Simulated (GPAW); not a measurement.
# 1T-TaSe2 monolayer: work function by functional and basis

Wanted: work functions and dipole of 1T-TaSe2 monolayer, with the cost of each level.

Main program and level: GPAW 26.7.0; GPAW, PAW setups; layer in a repeated cell with vacuum, relaxation of atoms and in-plane cell, in the first sound run; inputs show where later runs differ.

### 1. The starting structure

The cell holds 3 atoms: 2 Se and 1 Ta. Its edges and angles: a = 3.470 Å, b = 3.470 Å, c = 19.768 Å, α = 90.0°, β = 90.0°, γ = 120.0°. Vacuum lies along c.

### 2. Relaxing the atoms

The atoms are relaxed first, since the surface dipole, and with it the work function, follows the positions of the outer layers.

Contents of run.py:

```python
import json
import numpy as np
from ase import Atoms
from ase.filters import FrechetCellFilter
from ase.optimize import BFGS
from gpaw import GPAW, PW

slab = Atoms(
    ['Se', 'Ta', 'Se'],
    positions=[
        [1.73500, 1.00170, 8.00000],
        [0.00000, 0.00000, 9.88384],
        [-0.00000, 2.00341, 11.76769]],
    cell=[[3.47, 0.0, 0.0], [-1.735, 3.00511, 0.0], [0.0, 0.0, 19.7677]],
    pbc=[True, True, True])

slab.calc = GPAW(mode=PW(600), xc='PBE', kpts={'size': (9, 9, 1), 'gamma': True},
                 occupations={'name': 'fermi-dirac', 'width': 0.05}, nbands='160%',
                 convergence={'density': 1e-05}, maxiter=200,
                 symmetry={'tolerance': 1e-3}, txt='slab.txt')
result = {}
# The in-plane cell is free; stress needs a cell that repeats along all three vectors
path = []
opt = BFGS(FrechetCellFilter(slab, mask=[1, 1, 0, 0, 0, 1]), maxstep=0.2)
opt.attach(lambda: path.append((slab.get_potential_energy(), slab.positions.tolist(), slab.get_forces().tolist())))
result['relaxed'] = bool(opt.run(fmax=0.02, steps=45))
result['path'] = path
result['cell'] = slab.cell.tolist()
print('in-plane lattice', slab.cell.cellpar().round(4)[[0, 1, 5]])
energy = slab.get_potential_energy()
fermi = slab.calc.get_fermi_level()
v = slab.calc.get_electrostatic_potential().mean((0, 1)) - fermi
n = slab.calc.get_pseudo_density().mean((0, 1))
L = slab.cell[2, 2]
z = np.arange(len(v)) * L / len(v)
low, high = slab.positions[:, 2].min(), slab.positions[:, 2].max()
below, above = np.interp([low - 5.8, high + 5.8], z, v)
slopes = [np.interp(x, z, np.gradient(v, z)) for x in (low - 5.8, high + 5.8)]
eps = np.array([[slab.calc.get_eigenvalues(k, s) for k in range(len(slab.calc.get_ibz_k_points()))]
                for s in range(slab.calc.get_number_of_spins())]) - fermi
top, bottom = eps[eps < 0].max(), eps[eps > 0].min()
dipole = slab.get_dipole_moment()[2]
print(f'energy {energy:.4f} eV, Fermi level {fermi:.4f} eV, dipole {dipole:.5f} e A')
print(f'potential 5.8 A off the faces, from the Fermi level: lower {below:.4f} eV, upper {above:.4f} eV')
print(f'slope of the potential there: lower {slopes[0]:.5f}, upper {slopes[1]:.5f} eV/A')
print(f'nearest levels on the mesh: {top:.4f} and {bottom:.4f} eV')
print('magnetic moment', round(slab.get_magnetic_moment(), 3))
result.update(energy=energy, fermi=fermi, dipole=dipole, below=below, above=above, slopes=slopes, edges=[top, bottom],
              z=z.tolist(), v=v.tolist(), n=n.tolist(), positions=slab.positions.tolist(),
              forces=slab.get_forces(apply_constraint=False).tolist(), moments=slab.get_magnetic_moments().tolist())
json.dump(result, open('result.json', 'w'))
```

The run is started by

```sh
> OMP_NUM_THREADS=1 OPENBLAS_NUM_THREADS=1 python run.py
```

Log:

```text
Step          Energy          fmax
BFGS:    0      -18.699870        2.269803
BFGS:    1      -18.860457        1.943450
BFGS:    2      -19.140507        0.972672
BFGS:    3      -19.181505        0.367852
BFGS:    4      -19.189037        0.380961
BFGS:    5      -19.222974        0.261053
BFGS:    6      -19.229809        0.099740
BFGS:    7      -19.230793        0.017376
in-plane lattice [  3.504   3.504 120.   ]
energy -19.2212 eV, Fermi level -0.7719 eV, dipole -0.00001 e A
potential 5.8 A off the faces, from the Fermi level: lower 4.7311 eV, upper 4.7317 eV
slope of the potential there: lower -0.00014, upper -0.00011 eV/A
nearest levels on the mesh: -0.0913 and 0.0260 eV
magnetic moment 0.0
```

Run time: 2 min. Hardware: 1 thread of INTEL XEON PLATINUM 8581C at 2.10GHz (Emerald Rapids), shared host; peak memory 0.31 GiB.

Numbers from this step:

- dipole along the normal: -1.43e-5 e·Å
- levels nearest the Fermi level on the mesh: -0.09129, 0.02603 eV from the Fermi level

Table of electrostatic potential energy of an electron (without an applied field's), less the Fermi level, planar mean by z:

```csv
z (Å),"electrostatic potential energy of an electron (without an applied field's), less the Fermi level, planar mean (eV)"
0.0,4.73
0.5,4.73
1.0,4.73
1.5,4.73
2.0,4.73
2.5,4.73
3.0,4.73
3.5,4.73
4.0,4.73
4.5,4.73
5.0,4.73
5.5,4.72
6.0,4.67
6.5,4.48
7.0,3.56
7.5,-0.463
8.0,-13.5
8.5,-13.4
9.0,-5.56
9.5,-13.3
10.0,-18.5
10.5,-8.22
11.0,-7.23
11.5,-17.8
12.0,-6.16
12.5,2.10
13.0,4.16
13.5,4.61
14.0,4.70
14.5,4.73
15.0,4.73
15.5,4.73
16.0,4.73
16.5,4.73
17.0,4.73
17.5,4.73
18.0,4.73
18.5,4.73
19.0,4.73
19.5,4.73
```

The pseudo valence density, planar mean by z:

| z (Å) | pseudo valence density, planar mean (e/Å³) |
| --- | --- |
| 4.5 | 3.3e-5 |
| 5.0 | 1.4e-4 |
| 5.5 | 6.3e-4 |
| 6.0 | 0.00280 |
| 6.5 | 0.0132 |
| 7.0 | 0.0608 |
| 7.5 | 0.223 |
| 8.0 | 0.297 |
| 8.5 | 0.367 |
| 9.0 | 0.399 |
| 9.5 | 0.696 |
| 10.0 | 1.02 |
| 10.5 | 0.475 |
| 11.0 | 0.420 |
| 11.5 | 0.224 |
| 12.0 | 0.337 |
| 12.5 | 0.127 |
| 13.0 | 0.0305 |
| 13.5 | 0.00658 |
| 14.0 | 0.00142 |
| 14.5 | 3.1e-4 |
| 15.0 | 7.0e-5 |

The relaxation lowered the energy of the cell by 0.532 eV (energies extrapolated to zero smearing; the optimiser's log prints free energies). The largest force left on a free atom is 0.017 eV/Å.

### 3. The slab's potential

The work function is the vacuum plateau of the electrostatic potential less the Fermi level; a dipole layer lets the two faces have plateaus of their own.

This step: GPAW, PAW setups; slab in vacuum (GPAW 26.7.0).

The cell differs from the one that the last finished run ended in (c 19.768 → 19.305 Å).

Changes to run.py since step 2:

```diff
@@ -3,4 +3,2 @@
 from ase import Atoms
-from ase.filters import FrechetCellFilter
-from ase.optimize import BFGS
 from gpaw import GPAW, PW
@@ -10,21 +8,14 @@
     positions=[
-        [1.73500, 1.00170, 8.00000],
-        [0.00000, 0.00000, 9.88384],
-        [-0.00000, 2.00341, 11.76769]],
-    cell=[[3.47, 0.0, 0.0], [-1.735, 3.00511, 0.0], [0.0, 0.0, 19.7677]],
-    pbc=[True, True, True])
+        [1.75202, 1.01153, 8.00000],
+        [0.00000, -0.00000, 9.65242],
+        [-0.00000, 2.02306, 11.30485]],
+    cell=[[3.50404, -0.0, 0.0], [-1.75202, 3.03459, 0.0], [0.0, 0.0, 19.3049]],
+    pbc=[True, True, False])
 
-slab.calc = GPAW(mode=PW(600), xc='PBE', kpts={'size': (9, 9, 1), 'gamma': True},
+slab.calc = GPAW(mode=PW(400), xc='PBE', kpts={'size': (9, 9, 1), 'gamma': True},
                  occupations={'name': 'fermi-dirac', 'width': 0.05}, nbands='160%',
                  convergence={'density': 1e-05}, maxiter=200,
+                 poissonsolver={'dipolelayer': 'xy'},
                  symmetry={'tolerance': 1e-3}, txt='slab.txt')
 result = {}
-# The in-plane cell is free; stress needs a cell that repeats along all three vectors
-path = []
-opt = BFGS(FrechetCellFilter(slab, mask=[1, 1, 0, 0, 0, 1]), maxstep=0.2)
-opt.attach(lambda: path.append((slab.get_potential_energy(), slab.positions.tolist(), slab.get_forces().tolist())))
-result['relaxed'] = bool(opt.run(fmax=0.02, steps=45))
-result['path'] = path
-result['cell'] = slab.cell.tolist()
-print('in-plane lattice', slab.cell.cellpar().round(4)[[0, 1, 5]])
 energy = slab.get_potential_energy()
```

Log:

```text
energy -19.1936 eV, Fermi level -0.6779 eV, dipole -0.00046 e A
potential 5.8 A off the faces, from the Fermi level: lower 4.7276 eV, upper 4.7376 eV
slope of the potential there: lower -0.00001, upper 0.00001 eV/A
nearest levels on the mesh: -0.0916 and 0.0261 eV
magnetic moment 0.0
```

The job ended after 16 s (1 thread; peak memory 0.19 GiB).

Numbers from this step:

```yaml
dipole_along_the_normal: -4.56e-4 e·Å
levels_nearest_the_fermi_level_on_the_mesh: -0.09163, 0.02605 eV from the Fermi level
upper_work_function: 4.738 eV
lower_work_function: 4.728 eV
```

Electrostatic potential energy of an electron (without an applied field's), less the Fermi level, planar mean against z:

z (Å), electrostatic potential energy of an electron (without an applied field's), less the Fermi level, planar mean (eV) and a bar from the least value:
```
      0.0        4.7 ##############################
      0.5        4.7 ##############################
      1.0        4.7 ##############################
      1.5        4.7 ##############################
      2.0        4.7 ##############################
      2.5        4.7 ##############################
      3.0        4.7 ##############################
      3.5        4.7 ##############################
      4.0        4.7 ##############################
      4.5        4.7 ##############################
      5.0        4.7 ##############################
      5.5        4.7 ##############################
      6.0        4.6 ##############################
      6.5        4.2 #############################
      7.0        2.4 ###########################
      7.5       -5.2 #################
      8.0      -17.8 
      8.5       -7.9 #############
      9.0       -7.6 ##############
      9.5      -18.0 
     10.0      -14.2 #####
     10.5       -5.7 ################
     11.0      -12.4 #######
     11.5      -14.6 #####
     12.0       -1.1 ######################
     12.5        3.4 ############################
     13.0        4.5 ##############################
     13.5        4.7 ##############################
     14.0        4.7 ##############################
     14.5        4.7 ##############################
     15.0        4.7 ##############################
     15.5        4.7 ##############################
     16.0        4.7 ##############################
     16.5        4.7 ##############################
     17.0        4.7 ##############################
     17.5        4.7 ##############################
     18.0        4.7 ##############################
     18.5        4.7 ##############################
     19.0        4.7 ##############################
```

The pseudo valence density, planar mean by z:

| z (Å) | pseudo valence density, planar mean (e/Å³) |
| --- | --- |
| 0.00 | 0 |
| 0.64 | 0 |
| 1.29 | 0 |
| 1.93 | 0 |
| 2.57 | 0 |
| 3.22 | 1.8e-6 |
| 3.86 | 9.9e-6 |
| 4.50 | 6.3e-5 |
| 5.36 | 8.2e-4 |
| 6.01 | 0.00578 |
| 6.65 | 0.0416 |
| 7.29 | 0.234 |
| 7.94 | 0.208 |
| 8.58 | 0.419 |
| 9.22 | 0.632 |
| 9.87 | 0.932 |
| 10.51 | 0.399 |
| 11.15 | 0.284 |
| 11.80 | 0.329 |
| 12.44 | 0.0781 |
| 13.08 | 0.0112 |
| 13.73 | 0.00156 |
| 14.59 | 1.2e-4 |
| 15.23 | 1.8e-5 |
| 15.87 | 2.8e-6 |
| 16.52 | 0 |
| 17.16 | 0 |
| 17.80 | 0 |
| 18.45 | 0 |
| 19.09 | 0 |

The potential is flat to 1.4e-5 eV/Å where it is read, so the vacuum is wide enough.

### 4. OptPBE vdW: xc = "optPBE-vdW"

The same geometry under optPBE-vdW, to see how far the functional moves the levels against the vacuum (the van der Waals functionals take revPBE setups).

Changes to run.py since step 3:

```diff
@@ -14,3 +14,3 @@
 
-slab.calc = GPAW(mode=PW(400), xc='PBE', kpts={'size': (9, 9, 1), 'gamma': True},
+slab.calc = GPAW(mode=PW(400), xc='optPBE-vdW', kpts={'size': (9, 9, 1), 'gamma': True},
                  occupations={'name': 'fermi-dirac', 'width': 0.05}, nbands='160%',
```

Log:

```text
energy -59.5727 eV, Fermi level -0.8343 eV, dipole -0.00046 e A
potential 5.8 A off the faces, from the Fermi level: lower 4.9448 eV, upper 4.9547 eV
slope of the potential there: lower -0.00002, upper 0.00002 eV/A
nearest levels on the mesh: -0.1049 and 0.0265 eV
magnetic moment 0.0
```

It took 26 s on 1 thread; peak memory 0.34 GiB.

Numbers from this step:

```yaml
levels_nearest_the_fermi_level_on_the_mesh: -0.1049, 0.02646 eV from the Fermi level
upper_work_function: 4.955 eV
lower_work_function: 4.945 eV
```

Electrostatic potential energy of an electron (without an applied field's), less the Fermi level, planar mean against z:

```
z (Å)  electrostatic potential energy of an electron (without an applied field's), less the Fermi level, planar mean (eV)
  0.0                                                                                                                4.95
  0.5                                                                                                                4.94
  1.0                                                                                                                4.94
  1.5                                                                                                                4.94
  2.0                                                                                                                4.94
  2.5                                                                                                                4.94
  3.0                                                                                                                4.94
  3.5                                                                                                                4.94
  4.0                                                                                                                4.94
  4.5                                                                                                                4.94
  5.0                                                                                                                4.94
  5.5                                                                                                                4.91
  6.0                                                                                                                4.81
  6.5                                                                                                                4.37
  7.0                                                                                                                2.47
  7.5                                                                                                               -5.13
  8.0                                                                                                               -17.8
  8.5                                                                                                               -7.86
  9.0                                                                                                               -7.65
  9.5                                                                                                               -18.0
 10.0                                                                                                               -14.2
 10.5                                                                                                               -5.69
 11.0                                                                                                               -12.4
 11.5                                                                                                               -14.5
 12.0                                                                                                              -0.975
 12.5                                                                                                                3.55
 13.0                                                                                                                4.63
 13.5                                                                                                                4.88
 14.0                                                                                                                4.94
 14.5                                                                                                                4.95
 15.0                                                                                                                4.95
 15.5                                                                                                                4.95
 16.0                                                                                                                4.95
 16.5                                                                                                                4.95
 17.0                                                                                                                4.95
 17.5                                                                                                                4.95
 18.0                                                                                                                4.95
 18.5                                                                                                                4.95
 19.0                                                                                                                4.95
```

The pseudo valence density, planar mean oscillates, so the rows of the table below give means over windows of 1 Å about each position, cut where the curve ends. Its maxima inside the range that stand out by 2 % of the span (Å: e/Å³): 7.5: 0.328, 9.7: 1.10, 11.8: 0.328. Its minima: 7.9: 0.208, 11.4: 0.208.

Pseudo valence density, planar mean against z; means over each step:

```csv
z (Å),"pseudo valence density, planar mean (e/Å³)"
4,3.0e-5
5,5.2e-4
6,0.00930
7,0.139
8,0.314
9,0.558
10,0.742
11,0.345
12,0.219
13,0.0227
14,0.00119
15,7.4e-5
```

Force by atom:

| atom | x (eV/Å) | y (eV/Å) | z (eV/Å) | size |
| --- | --- | --- | --- | --- |
| Se1 | 0.000 | 0.000 | -0.267 | 0.267 |
| Ta2 | 0.000 | 0.000 | 0.000 | 0.000 |
| Se3 | 0.000 | 0.000 | 0.267 | 0.267 |

The upper face's work function is 4.955 eV, against 4.738 eV in the first plane-wave PBE run at this geometry.

(Continued in part 2 of 2.)

[Logs are printed without paths, hosts, clocks, repeated set-up lines and the standing remarks that a program may print on its own settings, such as how far it seeks lower states.]

[Hosts, paths, dates, database ids (printed as entryN), source tags and the programs' standing remarks are cut or masked in the printed files.]
